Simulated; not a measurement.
Records of electronic-structure calculations.

```xyz
3
Lattice="3.403 0.000 0.000 -1.702 2.947 0.000 0.000 0.000 21.198" Properties=species:S:1:pos:R:3 subject="1T-TaSSe monolayer in a perpendicular field" method="plane-wave DFT, PBE-D3(BJ), built-in PAW (set soft_1); PAW set soft_1 (and 1 further level or step)" program="unnamed code" settings_of_one_run="cutoff 420 eV, 18×18×1 k-mesh, smearing width 0.02585 eV, 1 layers, stack 1T-TaSSe monolayer, PAW set soft 1" cost="4 runs, 2.2 min in all on 2 threads of Arm Neoverse V2, shared host (the runs of this entry)" notes="The program’s warnings: xc potential rough in thin density. There is no gap over 0.03 eV, with or without the field. The first relaxation ran with spin and lost its moment, and the later runs have none; other magnetic states were not tried. Spin-orbit coupling is left out, which matters for the bands of elements this heavy." gap_without_field="none" work_function_upper_face="5.02 eV" step_between_the_vacuum_levels="0.412 eV" equivalent_conductor_thickness_atoms_held="5.25 Å"
Se    1.702    0.982    9.000
Ta    0.000    0.000   10.701
S     0.000    1.965   12.198
```

[Logs are printed without paths, hosts, clocks, repeated set-up lines and the standing remarks that a program may print on its own settings, such as how far it seeks lower states.]

[Hosts, paths, dates, database ids (printed as entryN), source tags and the programs' standing remarks are cut or masked in the printed files.]

[Maps of the electrostatic potential energy from the program leave out the sawtooth potential of an applied field or a dipole correction, so their vacuum need not be flat; planar profiles and work functions include it.]
